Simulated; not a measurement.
# 1 ML Co on Ir(001), 2 substrate layers: parallel and opposed starts, part 2 of 2

A self-consistent run ends on one state, which hangs on the start. Several orders of 1 ML Co on Ir(001), 2 substrate layers are therefore started and their energies compared.

Plane-wave spin-polarised DFT; first run at PBE; each input names its own settings.

So far, largest site moment (μB): step 4 (start 1: ferro +) 1.74.

### 5. Start 2: antiferro q=(1/2,1/2,0) +−

Level of this step: PBE; plane-wave spin-polarised DFT, collinear, PAW, self-consistent single point; PAW set soft_1.

Wavevectors q are in fractions of the reciprocal vectors of the first cell as typed.

Now an order with opposed moments, at the same cutoff and smearing.

The cell is doubled to 6 atoms to hold this order.

input.yaml

```yaml
crystal:
  lattice:
    - [5.418136, 0.0, 0.0]
    - [2.709068, 2.709068, 0.0]
    - [0.0, 0.0, 17.680274]
  atoms:
    - { symbol: Ir, position: [0.0, 0.0, 0.39882957] }
    - { symbol: Ir, position: [0.5, 0.0, 0.39882957] }
    - { symbol: Ir, position: [0.0, 0.5, 0.50538256] }
    - { symbol: Ir, position: [0.5, 0.5, 0.50538256] }
    - { symbol: Co, position: [0.0, 0.0, 0.60005587], spin: 2.0 }
    - { symbol: Co, position: [0.5, 0.0, 0.60005587], spin: -2.0 }
magnetization:
  spin_polarized: true
kpoints:
  mp_grid: { grid: [8, 16, 1] }
hamiltonian:
  xc: pbe
  pseudopotentials: { kind: paw, paw: { folder: soft_1 } }
scf:
  occupations: { method: fermi_dirac, width: 0.15 }
  lower_state_search: "off"
checkpoint:
  write: ground.run
  compress: false
  write_wavefunctions: false
  write_every: 100000
output:
  write_density: true
  write_potential: true
  elf: true
  volumetric_format: npy
```

Launch:

```bash
dft run input.yaml --threads 4 --pin off --max-ram 8192MiB --backend cpu --events-out ev --progress --plain --runs-dir out
```

Numbers of over 12 decimals in the logs are rounded to 6 here.

Output:

```text
[...]
Crystal: 6 atoms, lattice volume = 259.513 Å³
Basis set: ecut = 420 eV, 5075 PW (Γ)
Bands: 66, of which v1, the nominal top of the filled ones, is band 51 counted from 1 (50 counted from 0)
Symmetry: 8 space group operations
[...]
k-points: 25 of 128
[...]
Starting moments: Σ|m| = 4 μB on 2 of 6 sites
Starting magnetic order: antiferromagnet; a translation exchanges its spin sublattices: spin-degenerate at every k-point
[...]
SCF iter   1: F=—  HF=-57998.101339 eV  |F-HF|=—  |Δ(HF+E_count)|=         —  Δρ=8.87e-2 (↑8.87e-2 ↓8.87e-2)  dr2=1.27e2  dr2_m=5.77e0  M=0.000 μB ∫|m|=1.399 μB  β_m=0.30  ethr=3.10e-3  ⟨swp⟩=8.1  Hψ=7877  notcnv=0  defer=24
[...]
SCF iter  37: F=-57994.671593 eV  HF=-57994.671593 eV  |F-HF|=4.60e-8  |Δ(HF+E_count)|=   4.48e-8  Δρ=2.43e-6 (↑2.43e-6 ↓2.43e-6)  dr2=4.74e-8  dr2_m=1.21e-9  M=0.000 μB ∫|m|=3.446 μB  ethr=9.80e-11  ⟨swp⟩=12.9  Hψ=5112  notcnv=0
SCF 1 converged in 37 iterations: F = -57994.671593 eV  dr2 = 4.74e-8
[...]
WARN: The output density's exchange-correlation potential varies sharply where the density is thin. Do not read a vacuum level from v_tot or v_xc, or from such a field of the output density. On a cell that repeats whose density bears no net charge and no dipole along the vacuum's axis use v_es (v_loc + v_h of the components); under efield.dipole_correction with no amplitude use v_es + v_field, which holds any externa [...]
SCF converged after 37 iterations
Magnetization: 0.0000 μB (51.0000 up, 51.0000 down)
Absolute magnetization: 3.4519 μB (∫|ρ↑−ρ↓|, with the PAW one-centre terms)
[...]
Per-site moments (μB) at R_I (Å): [(-0.068159, 1.108279), (0.068159, 1.108279), (2.8772981299289536e-17, 1.049348), (-1.0702372461632412e-16, 1.049348), (1.482071, 1.049348), (-1.482071, 1.049348)]
Free energy (F): -57994.671593 eV
[...]
Internal energy: -57993.911434 eV  (E = F + TS)
E sigma→0 (E₀):  -57994.291513 eV
Entropy (-TS):   -0.760159 eV (-126.693 meV/atom)
Fermi energy:    3.732089 eV
[...]
--- Band table (eV; the first three rows and the last of 50) ---
  k-point 0 ↑: bands = [... 47 lower, 3.5922, 3.6109, 3.9632, 4.0591, 4.2368, 4.5539, 4.5539, 4.7186, ... 11 higher]
  k-point 1 ↑: bands = [... 47 lower, 3.7139, 3.8449, 3.9577, 4.0233, 4.1336, 4.2836, 4.5794, 4.6739, ... 11 higher]
  k-point 2 ↑: bands = [... 47 lower, 3.5774, 3.6412, 3.7103, 3.7592, 3.9588, 4.3703, 4.4988, 4.5408, ... 11 higher]
  k-point 24 ↓: bands = [... 47 lower, 2.7160, 2.9709, 3.1329, 3.1855, 3.2852, 3.2895, 3.9029, 4.3169, ... 11 higher]
```

Run time: 36 s. Hardware: 4 threads of Arm Neoverse V1, shared host; peak memory 1.2 GiB.

Site moment by atom:

| atom | site moment (μB) |
| --- | --- |
| Ir1 | -0.07 |
| Ir2 | 0.07 |
| Ir3 | 0.00 |
| Ir4 | 0.00 |
| Co5 | 1.48 |
| Co6 | -1.48 |

The run ends antiferromagnetic, with moments up to 1.48 μB, 20.0 meV an atom above the first run in free energy.

### 6. Order 3, typed as antiferro q=(0,1/2,0) +−

The density is converged from the given moments; the state reached depends on that start.

This order needs a doubled cell of 6 atoms.

This run holds the same structure in another cell (a 5.418 → 2.709 Å, b 3.831 → 5.418 Å, γ 45.0 → 90.0°).

input.yaml, the sections that differ from step 5:

```yaml
crystal:
  lattice:
    - [2.709068, 0.0, 0.0]
    - [0.0, 5.418136, 0.0]
    - [0.0, 0.0, 17.680274]
  atoms:
    - { symbol: Ir, position: [0.0, 0.0, 0.39882957] }
    - { symbol: Ir, position: [0.0, 0.5, 0.39882957] }
    - { symbol: Ir, position: [0.5, 0.25, 0.50538256] }
    - { symbol: Ir, position: [0.5, 0.75, 0.50538256] }
    - { symbol: Co, position: [0.0, 0.0, 0.60005587], spin: 2.0 }
    - { symbol: Co, position: [0.0, 0.5, 0.60005587], spin: -2.0 }
kpoints:
  mp_grid: { grid: [16, 8, 1] }
# magnetization, hamiltonian, scf, checkpoint: as in step 5
# output: removed
```

Output:

```text
[...]
Crystal: 6 atoms, lattice volume = 259.513 Å³
Basis set: ecut = 420 eV, 5089 PW (Γ)
Bands: 66, of which v1, the nominal top of the filled ones, is band 51 counted from 1 (50 counted from 0)
Symmetry: 4 space group operations
[...]
k-points: 45 of 128
[...]
Starting moments: Σ|m| = 4 μB on 2 of 6 sites
[...]
Per-site moments (μB) at R_I (Å): [(0.090676, 1.108279), (-0.090676, 1.108279), (-6.053585655348874e-18, 1.049348), (-5.657534225036445e-17, 1.049348), (1.567117, 1.049348), (-1.567117, 1.049348)]
Free energy (F): -57994.729712 eV
[...]
Internal energy: -57993.994009 eV  (E = F + TS)
E sigma→0 (E₀):  -57994.361861 eV
Entropy (-TS):   -0.735703 eV (-122.617 meV/atom)
Fermi energy:    3.767834 eV
[...]
[key lines of the parts left out:]
SCF converged after 19 iterations
Magnetization: 0.0000 μB (51.0000 up, 51.0000 down)
```

Elapsed: 28 s, on 4 threads; peak memory 1.2 GiB.

Site moment by atom:

| atom | site moment (μB) |
| --- | --- |
| Ir1 | 0.09 |
| Ir2 | -0.09 |
| Ir3 | 0.00 |
| Ir4 | 0.00 |
| Co5 | 1.57 |
| Co6 | -1.57 |

The run ends antiferromagnetic, with moments up to 1.57 μB, 10.3 meV an atom above the first run in free energy.

### 7. Energies of the orders

Lowest of the starts tried; no proof of the ground state. Ranking, by row:

| typed order | final state | order kept | energy over the lowest (meV an atom) | energy (meV a magnetic atom) | largest moment (μB) | net moment (μB a cell) | atoms |
| --- | --- | --- | --- | --- | --- | --- | --- |
| ferro + | ferromagnetic | yes | 0 | 0 | 1.736 | 1.826 | 3 |
| antiferro q=(0,1/2,0) +- | antiferromagnetic | yes | 10.32 | 30.97 | 1.567 | 0 | 6 |
| antiferro q=(1/2,1/2,0) +- | antiferromagnetic | yes | 20.01 | 60.03 | 1.482 | 0 | 6 |

### 8. Check by the couplings

Couplings from a run on the lowest state (constrained moments), for some of the shells:

| pair | distance (Å) | mean J (meV) | range within the shell (meV) |
| --- | --- | --- | --- |
| Co–Co | 2.71 | 9.16 | 0 |
| Co–Co | 3.83 | -1.60 | 0 |
| Co–Co | 5.42 | -0.346 | 0 |
| Co–Co | 6.06 | 0.230 | 0 |
| Co–Co | 7.66 | 0.0676 | 0 |

With E = −Σ J e·e over ordered pairs, summed pair by pair out to 8.13 Å, the orders cost (meV a magnetic atom):

| typed order | self-consistent | from the couplings |
| --- | --- | --- |
| ferro + | 0.0 | 0.0 |
| antiferro q=(0,1/2,0) +- | 31.0 | 27.3 |
| antiferro q=(1/2,1/2,0) +- | 60.0 | 80.2 |

### 9. What came out

```
lowest state found                : ferromagnetic (typed ferro +)
largest site moment in that state : 1.74 μB
net moment a cell in that state   : 1.83 μB
next state                        : antiferromagnetic, 31.0 meV a magnetic atom higher
```

Of the runs that finished, the ferromagnetic state from the start «ferro +» lies lowest, with moments up to 1.74 μB, 31 meV a magnetic atom below the next, an antiferromagnetic state. The couplings rank the orders as the self-consistent runs do; the largest miss is 20.2 meV, on an order at 60.0 meV. These are free energies at a smearing of 0.15 eV.

Caveats: Only free energies at a smearing of 0.15 eV are compared; with states at the Fermi level the differences shift at zero width. Only the starts of this study were tried, which is no proof of the ground state: further patterns and wavevectors are not in the ranking. The program's own search for lower states was off in the run that this rests on.

[Logs and program files are shortened in this print: banners, set-up blocks, solver, clock and traceback lines can be left out without a mark of their own.]

[Logs are printed without paths, hosts, clocks, repeated set-up lines and the standing remarks that a program may print on its own settings, such as how far it seeks lower states.]

[Hosts, paths, dates, database ids (printed as entryN), source tags and the programs' standing remarks are cut or masked in the printed files.]

[Where a cell is said to come from a database of computed structures, the database is the Materials Project.]
